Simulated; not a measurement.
# F on Fe(110): change of the work function, part 2 of 3

Wanted: Δφ(θ) for F/Fe(110), starting from the longbridge site.

Plane-wave DFT, PBE, built-in PAW (the session's first sound run).

So far, work function, upper face (eV): step 2 (the clean slab) 4.73; step 3 (17 atoms, coverage 0.25 ML, cell 2x2) 5.03.

**4. The covered slab, k-mesh 7×7×1, coverage 0.5 ML**

System of this step: Fe8F (F/Fe(110)). The cell holds 18 atoms: 16 Fe and 2 F. Its edges and angles: a = 4.971 Å, b = 4.971 Å, c = 25.232 Å, α = 90.0°, β = 90.0°, γ = 70.5°. Vacuum lies along c.

Another coverage, to see how the dipoles act on each other as their distance changes.

Contents of input.yaml:

```yaml
crystal:
  lattice:
    - [4.058792924, -2.87, 0.0]
    - [4.058792924, 2.87, 0.0]
    - [0.0, 0.0, 25.2321103547]
  atoms:
    - { symbol: Fe, position: [0.0, 0.0, 0.3566883576], spin: 2.66 }
    - { symbol: Fe, position: [0.25, 0.25, 0.4371174787], spin: 2.4 }
    - { symbol: Fe, position: [0.0, 0.0, 0.5166129944], spin: 2.36 }
    - { symbol: Fe, position: [0.25, 0.25, 0.5945646363], spin: 2.61 }
    - { symbol: Fe, position: [0.0, 0.5, 0.3566883576], spin: 2.66 }
    - { symbol: Fe, position: [0.25, 0.75, 0.4371174787], spin: 2.4 }
    - { symbol: Fe, position: [0.0, 0.5, 0.5166129944], spin: 2.36 }
    - { symbol: Fe, position: [0.25, 0.75, 0.5945646363], spin: 2.61 }
    - { symbol: Fe, position: [0.5, 0.0, 0.3566883576], spin: 2.66 }
    - { symbol: Fe, position: [0.75, 0.25, 0.4371174787], spin: 2.4 }
    - { symbol: Fe, position: [0.5, 0.0, 0.5166129944], spin: 2.36 }
    - { symbol: Fe, position: [0.75, 0.25, 0.5945646363], spin: 2.61 }
    - { symbol: Fe, position: [0.5, 0.5, 0.3566883576], spin: 2.66 }
    - { symbol: Fe, position: [0.75, 0.75, 0.4371174787], spin: 2.4 }
    - { symbol: Fe, position: [0.5, 0.5, 0.5166129944], spin: 2.36 }
    - { symbol: Fe, position: [0.75, 0.75, 0.5945646363], spin: 2.61 }
    - { symbol: F, position: [0.0, 0.0, 0.6433116424] }
    - { symbol: F, position: [0.5, 0.5, 0.6433116424] }
magnetization:
  spin_polarized: true
kpoints:
  mp_grid: { grid: [7, 7, 1] }
hamiltonian:
  xc: pbe
scf:
  occupations: { method: fermi_dirac, width: 0.1 }
  convergence: { dr2_threshold: 1.0e-08 }
efield:
  axis: 3
  dipole_correction: true
  ramp_position: 0.97
  ramp_width: 0.06
relax:
  f_tol: 0.02
  max_steps: 60
  constraints: [{ sites: [0, 1, 4, 5, 8, 9, 12, 13] }]
output:
  bader: true
  dos: { projected: true, e_range: [-8, 4] }
  write_potential: true
  write_density: true
  volumetric_format: npy
```

Started as:

```sh
$ dft run input.yaml --threads 4 --pin off --max-ram 12288MiB --backend cpu --events-out ev --progress --plain --runs-dir out
```

Elapsed: 16 min, on 4 threads of Arm Neoverse V2, shared host; peak memory 4.4 GiB.

Relaxation path:

| step | energy less that of the first step (eV) | largest force component (eV/Å) |
| --- | --- | --- |
| 1 | 0.0000 | 2.7237 |
| 2 | -0.3678 | 1.5678 |
| 3 | -0.5703 | 0.0953 |
| 4 | -0.5711 | 0.0318 |
| 5 | -0.5714 | 0.0036 |

Forces are held to the 8 operations that the run works with; a distortion that breaks them can't arise in this run.

The atoms that moved most (Å):

```csv
atom,dx,dy,dz,length
F18,0.000,0.000,0.255,0.255
F17,0.000,0.000,0.255,0.255
Fe12,0.000,0.000,0.048,0.048
Fe8,0.000,0.000,0.048,0.048
Fe16,0.000,0.000,-0.009,0.009
Fe4,0.000,0.000,-0.009,0.009
```

Final coordinates:

```xyz
18
Lattice="4.0588 -2.8700 0.0000 4.0588 2.8700 0.0000 0.0000 0.0000 25.2321" Properties=species:S:1:pos:R:3
Fe    0.0000    0.0000    9.0000
Fe    2.0294    0.0000   11.0294
Fe    0.0000    0.0000   13.0320
Fe    2.0294    0.0000   14.9931
Fe    2.0294    1.4350    9.0000
Fe    4.0588    1.4350   11.0294
Fe    2.0294    1.4350   13.0314
Fe    4.0588    1.4350   15.0503
Fe    2.0294   -1.4350    9.0000
Fe    4.0588   -1.4350   11.0294
Fe    2.0294   -1.4350   13.0314
Fe    4.0588   -1.4350   15.0503
Fe    4.0588    0.0000    9.0000
Fe    6.0882    0.0000   11.0294
Fe    4.0588    0.0000   13.0320
Fe    6.0882    0.0000   14.9931
F     0.0000    0.0000   16.4867
F     4.0588    0.0000   16.4867
```

This step gave:

| Property | Result |
| --- | --- |
| energy at zero smearing | -73298.5767 eV |
| total moment | 40.89 μB |
| work function, upper face | 5.865 eV |
| work function, lower face | 4.727 eV |
| dipole along the normal | -0.1465 e·Å |
| step between the vacuum levels | 1.138 eV |

The density of states has structure finer than the step of the table below, so its rows give means over 0.5 eV, whole bins alone (the curve runs from -8 to 1.98 eV). Peaks (eV: height): total -3.07: 37.4, -2.59: 36.2, -1.56: 46.1, -1.14: 71.1, -0.84: 43.6, 1.56: 37.6, 1.92: 37.5; up -3.37: 27.7, -3.22: 29.9, -3.07: 29.0, -2.59: 25.0, -1.62: 32.3, -1.17: 42.1, -0.99: 35.0; down -1.38: 21.5, -1.14: 30.4, -0.75: 24.9, 1.50: 30.0, 1.56: 34.4, 1.68: 33.1, 1.92: 35.9.

Density of states against energy, zero at the Fermi level; means over each step; values in states/eV a cell:

```
energy (eV)  total     up   down
       -7.5   1.05  0.554  0.499
       -7.0   2.04   1.45  0.587
       -6.5   6.71   4.28   2.43
       -6.0   10.0   6.42   3.60
       -5.5   9.29   3.12   6.16
       -5.0   5.54   2.97   2.57
       -4.5   10.2   8.59   1.60
       -4.0   15.5   13.1   2.36
       -3.5   17.1   13.5   3.65
       -3.0   25.4   20.4   4.99
       -2.5   27.4   18.9   8.45
       -2.0   19.9   12.6   7.25
       -1.5   39.1   25.4   13.7
       -1.0   49.3   30.1   19.1
       -0.5   27.3   12.4   14.9
        0.0   16.4   7.46   8.98
        0.5   10.5   3.19   7.32
        1.0   16.7   2.26   14.5
        1.5   27.9   2.82   25.1
```

Projected DOS per atom over height of the atomic layer and energy from the Fermi level. Layers: Fe4 Fe4 Fe4 Fe4 F2 from below.

Ten even steps from '_' (0.01 states/eV) to '@' (3.39 states/eV), each cell a mean:
```
++++++**__
------++__
::::..::__
::......__
--::--::__
++====--__
%%@@@@**__
######%%__
==::--++__
++------__
======--__
========__
::::::::__
::::::..__
....::..__
________::
________%%
______..@@
______..**
________..
__________
__________
```
Columns: height of the atomic layer (Å) from 9 to 16.5 (not evenly spaced); rows upwards: energy from the Fermi level (eV) from -7.96 to 1.95.

Projected DOS per atom, spin up over height of the atomic layer and energy from the Fermi level. Layers: Fe4 Fe4 Fe4 Fe4 F2 from below.

Values in states/eV, 22 rows by 5 columns, each cell a mean:
```
0.11 0.13 0.12 0.10 0.02
0.14 0.14 0.13 0.12 0.03
0.11 0.13 0.12 0.10 0.02
0.16 0.19 0.20 0.13 0.03
0.37 0.64 0.71 0.30 0.06
0.61 0.92 0.94 0.54 0.08
1.55 2.24 2.12 1.07 0.17
1.94 1.39 1.35 1.97 0.22
1.15 0.45 0.54 1.52 0.17
1.51 0.72 0.70 0.95 0.10
1.34 1.09 1.08 1.06 0.11
1.25 1.36 1.27 1.38 0.19
0.63 0.58 0.60 0.67 0.16
0.65 0.89 0.83 0.59 0.09
0.31 0.56 0.60 0.36 0.08
0.14 0.17 0.19 0.12 0.09
0.08 0.10 0.12 0.12 0.69
0.07 0.09 0.09 0.34 2.14
0.03 0.06 0.05 0.23 1.37
0.04 0.07 0.06 0.14 0.58
0.01 0.03 0.05 0.04 0.06
0.01 0.03 0.05 0.02 0.02
```
Columns: height of the atomic layer (Å) from 9 to 16.5 (not evenly spaced); rows upwards: energy from the Fermi level (eV) from -7.96 to 1.95.

Projected DOS per atom, spin down over height of the atomic layer and energy from the Fermi level. Layers: Fe4 Fe4 Fe4 Fe4 F2 from below.

Values in states/eV, 22 rows by 5 columns, each cell a mean:
```
1.83 1.74 1.79 2.07 0.13
1.21 1.16 1.11 1.63 0.11
0.89 0.57 0.54 0.88 0.07
0.58 0.26 0.25 0.47 0.04
0.91 0.38 0.34 0.55 0.03
1.28 0.73 0.73 0.74 0.03
1.19 1.16 1.01 1.11 0.05
0.68 1.07 1.15 0.84 0.06
0.34 0.44 0.50 0.34 0.05
0.40 0.59 0.64 0.36 0.06
0.29 0.43 0.45 0.28 0.06
0.19 0.34 0.34 0.19 0.05
0.17 0.23 0.23 0.14 0.06
0.12 0.13 0.13 0.08 0.07
0.08 0.11 0.13 0.03 0.09
0.06 0.07 0.09 0.07 0.91
0.07 0.09 0.09 0.18 2.36
0.03 0.07 0.04 0.14 1.24
0.04 0.07 0.06 0.13 0.81
0.02 0.04 0.05 0.04 0.09
0.01 0.04 0.05 0.02 0.02
0.00 0.02 0.02 0.01 0.01
```
Columns: height of the atomic layer (Å) from 9 to 16.5 (not evenly spaced); rows upwards: energy from the Fermi level (eV) from -7.96 to 1.95.

Site moment by atom:

| atom | site moment (μB) |
| --- | --- |
| Fe1 | 2.66 |
| Fe2 | 2.42 |
| Fe3 | 2.33 |
| Fe4 | 2.81 |
| Fe5 | 2.65 |
| Fe6 | 2.37 |
| Fe7 | 2.36 |
| Fe8 | 2.65 |
| Fe9 | 2.65 |
| Fe10 | 2.37 |
| Fe11 | 2.36 |
| Fe12 | 2.65 |
| Fe13 | 2.66 |
| Fe14 | 2.42 |
| Fe15 | 2.33 |
| Fe16 | 2.81 |
| F17 | 0.13 |
| F18 | 0.13 |

The relaxation took 5 steps and lowered the energy by 0.57 eV; the largest force on the free atoms ends at 0.0036 eV/Å.

The covered face has 5.86 eV, +1.14 eV against the clean one; the bare back face has moved by -0.02 eV, a measure of how thin the slab is.

**5. Adsorbate added, k-mesh 13×13×1, coverage 1 ML**

System of this step: Fe4F (F/Fe(110)). The cell holds 5 atoms: 4 Fe and 1 F. Its edges and angles: a = 2.485 Å, b = 2.485 Å, c = 25.232 Å, α = 90.0°, β = 90.0°, γ = 70.5°. Vacuum lies along c.

input.yaml, the sections that differ from step 4:

```yaml
crystal:
  lattice:
    - [2.029396462, -1.435, 0.0]
    - [2.029396462, 1.435, 0.0]
    - [0.0, 0.0, 25.2321103547]
  atoms:
    - { symbol: Fe, position: [0.0, 0.0, 0.3566883576], spin: 2.66 }
    - { symbol: Fe, position: [0.5, 0.5, 0.4371174787], spin: 2.4 }
    - { symbol: Fe, position: [0.0, 0.0, 0.5166129944], spin: 2.36 }
    - { symbol: Fe, position: [0.5, 0.5, 0.5945646363], spin: 2.61 }
    - { symbol: F, position: [0.0, 0.0, 0.6433116424] }
kpoints:
  mp_grid: { grid: [13, 13, 1] }
relax:
  f_tol: 0.02
  max_steps: 60
  constraints: [{ sites: [0, 1] }]
output:
  bader: true
  write_potential: true
  write_density: true
  volumetric_format: npy
# magnetization, hamiltonian, scf, efield: as in step 4
```

Run time: 1.8 min. Hardware: 4 threads; peak memory 0.83 GiB.

Step by step:

```csv
step,energy less that of the first step (eV),largest force component (eV/Å)
1,0.0000,2.0545
2,-0.1002,1.0249
3,-0.1367,0.0447
4,-0.1367,0.0055
```

The run keeps the 4 symmetry operations that it works with, so distortions that break them were not tested.

The atoms that moved most (Å):

```csv
atom,dx,dy,dz,length
F5,0.000,0.000,0.176,0.176
Fe4,0.000,0.000,0.046,0.046
Fe3,0.000,0.000,-0.007,0.007
```

The relaxed structure:

```cif
data_structure
_symmetry_space_group_name_H-M 'P 1'
_symmetry_Int_Tables_number 1
_cell_length_a 2.4855
_cell_length_b 2.4855
_cell_length_c 25.2321
_cell_angle_alpha 90.000
_cell_angle_beta 90.000
_cell_angle_gamma 70.529
_cell_volume 146.96
loop_
_atom_site_label
_atom_site_type_symbol
_atom_site_fract_x
_atom_site_fract_y
_atom_site_fract_z
_atom_site_occupancy
Fe1 Fe 0.00000 0.00000 0.35669 1
Fe2 Fe 0.50000 0.50000 0.43712 1
Fe3 Fe 0.00000 0.00000 0.51633 1
Fe4 Fe 0.50000 0.50000 0.59640 1
F5 F 0.00000 0.00000 0.65029 1
```

Running mean over 2.029 Å of the planar mean; the ramp of the sawtooth is left out. Electron's electrostatic potential energy less the Fermi level against z:

z (Å), electron's electrostatic potential energy less the Fermi level (eV) and a bar from the least value:
```
        4        4.7 #########################
        5        4.7 #########################
        6        4.7 #########################
        7        3.9 ########################
        8       -3.2 ############
        9       -9.4 ##
       10       -9.5 ##
       11       -9.5 ##
       12       -9.7 #
       13       -9.5 ##
       14       -9.7 #
       15      -10.5 
       16       -7.8 #####
       17        1.6 ####################
       18        7.1 #############################
       19        7.5 ##############################
       20        7.5 ##############################
       21        7.5 ##############################
       22        7.5 ##############################
```

The relaxation took 4 steps and lowered the energy by 0.14 eV; the largest force on the free atoms ends at 0.0055 eV/Å.

The covered face has 7.52 eV, +2.79 eV against the clean one; the bare back face has moved by -0.03 eV, a measure of how thin the slab is.

**6. Work function against coverage**

This step: plane-wave DFT, PBE, built-in PAW; work function against coverage.

The runs are now put side by side.

This step gave:

* work function of the clean face: 4.728 eV
* largest change of the work function: 2.795 eV

The work function of the covered face by coverage:

```
coverage (adsorbates/nm²)  work function of the covered face (eV)
                     0.00                                    4.73
                     4.29                                    5.03
                     8.58                                    5.86
                    17.17                                    7.52
```

The dipole per adsorbate comes from the change of the cell's dipole. Coverage, by row:

```csv
coverage (1/nm²),coverage (ML),work function (eV),change (eV),"dipole per adsorbate, positive end outwards (debye)",mean height of the added atoms over the highest substrate atom (Å)
4.292,0.25,5.027,0.2984,-0.192,1.369
8.585,0.5,5.865,1.137,-0.358,1.436
17.17,1,7.523,2.795,-0.436,1.36
```

**7. The 0.25 ML cell at another level of theory, cutoff 1320 eV, functional PBE**

This step: plane-wave DFT, PBE, norm-conserving.

System of this step: Fe16F (F/Fe(110)). The cell holds 17 atoms: 16 Fe and 1 F. Its edges and angles: a = 4.971 Å, b = 4.971 Å, c = 25.232 Å, α = 90.0°, β = 90.0°, γ = 70.5°. Vacuum lies along c.

The geometry is kept and the functional is PBE; other changes against the main runs: norm-conserving files and cutoff 420 → 1320.

Contents of input.yaml:

```yaml
crystal:
  lattice:
    - [4.058792924, -2.87, 0.0]
    - [4.058792924, 2.87, 0.0]
    - [0.0, 0.0, 25.2321103547]
  atoms:
    - { symbol: Fe, position: [0.0, 0.0, 0.3566883576], spin: 2.5 }
    - { symbol: Fe, position: [0.25, 0.25, 0.4371174787], spin: 2.5 }
    - { symbol: Fe, position: [0.0, 0.0, 0.5168503008], spin: 2.5 }
    - { symbol: Fe, position: [0.2524591639, 0.2524591639, 0.593731496], spin: 2.5 }
    - { symbol: Fe, position: [0.0, 0.5, 0.3566883576], spin: 2.5 }
    - { symbol: Fe, position: [0.25, 0.75, 0.4371174787], spin: 2.5 }
    - { symbol: Fe, position: [0.0, 0.5, 0.5163093727], spin: 2.5 }
    - { symbol: Fe, position: [0.2611300844, 0.7388699156, 0.5960877365], spin: 2.5 }
    - { symbol: Fe, position: [0.5, 0.0, 0.3566883576], spin: 2.5 }
    - { symbol: Fe, position: [0.75, 0.25, 0.4371174787], spin: 2.5 }
    - { symbol: Fe, position: [0.5, 0.0, 0.5163093727], spin: 2.5 }
    - { symbol: Fe, position: [0.7388699156, 0.2611300844, 0.5960877365], spin: 2.5 }
    - { symbol: Fe, position: [0.5, 0.5, 0.3566883576], spin: 2.5 }
    - { symbol: Fe, position: [0.75, 0.75, 0.4371174787], spin: 2.5 }
    - { symbol: Fe, position: [0.5, 0.5, 0.5166517944], spin: 2.5 }
    - { symbol: Fe, position: [0.7475408361, 0.7475408361, 0.593731496], spin: 2.5 }
    - { symbol: F, position: [0.0, 0.0, 0.6503355224] }
magnetization:
  spin_polarized: true
kpoints:
  mp_grid: { grid: [7, 7, 1] }
hamiltonian:
  xc: pbe
  pseudopotentials: { kind: nc }
scf:
  occupations: { method: fermi_dirac, width: 0.1 }
  convergence: { dr2_threshold: 1.0e-08 }
efield:
  axis: 3
  dipole_correction: true
  ramp_position: 0.97
  ramp_width: 0.06
output:
  write_potential: true
  write_density: true
  volumetric_format: npy
```

Elapsed: 17 min, on 4 threads; peak memory 10 GiB.

Numbers from this step:

- energy at zero smearing: -57298.2699 eV
- total moment: 40.41 μB
- work function, upper face: 5.038 eV
- work function, lower face: 4.746 eV
- dipole along the normal: -0.03761 e·Å
- step between the vacuum levels: 0.2921 eV

The work function comes to 5.04 eV, +0.01 eV from the first level.

**8. The 0.25 ML cell at another level of theory, cutoff 500 eV, functional r2SCAN**

This step: plane-wave DFT, r2SCAN, built-in PAW.

The geometry is kept and the functional is r2SCAN; other changes against the main runs: cutoff 420 → 500.

Edit input.yaml of step 7 so:

```diff
@@ -28,4 +28,3 @@
 hamiltonian:
-  xc: pbe
-  pseudopotentials: { kind: nc }
+  xc: r2scan
 scf:
```

The job ended after 12 min (4 threads; peak memory 6.5 GiB; 46 min of CPU time).

Numbers from this step:

```
energy at zero smearing        : -72577.9232 eV
total moment                   : 44.43 μB
work function, upper face      : 5.062 eV
work function, lower face      : 4.854 eV
dipole along the normal        : -0.02682 e·Å
step between the vacuum levels : 0.2083 eV
```

Site moment by atom:

| atom | site moment (μB) |
| --- | --- |
| Fe1 | 2.97 |
| Fe2 | 2.80 |
| Fe3 | 2.82 |
| Fe4 | 2.97 |
| Fe5 | 2.97 |
| Fe6 | 2.79 |
| Fe7 | 2.76 |
| Fe8 | 2.86 |
| Fe9 | 2.97 |
| Fe10 | 2.79 |
| Fe11 | 2.76 |
| Fe12 | 2.86 |
| Fe13 | 2.98 |
| Fe14 | 2.80 |
| Fe15 | 2.73 |
| Fe16 | 2.97 |
| F17 | 0.11 |

The work function comes to 5.06 eV, +0.04 eV from the first level.

(Part 2 of 3 ends here.)

[Logs are printed without paths, hosts, clocks, repeated set-up lines and the standing remarks that a program may print on its own settings, such as how far it seeks lower states.]

[Hosts, paths, dates, database ids (printed as entryN), source tags and the programs' standing remarks are cut or masked in the printed files.]

[Maps of the electrostatic potential energy from the program leave out the sawtooth potential of an applied field or a dipole correction, so their vacuum need not be flat; planar profiles and work functions include it.]
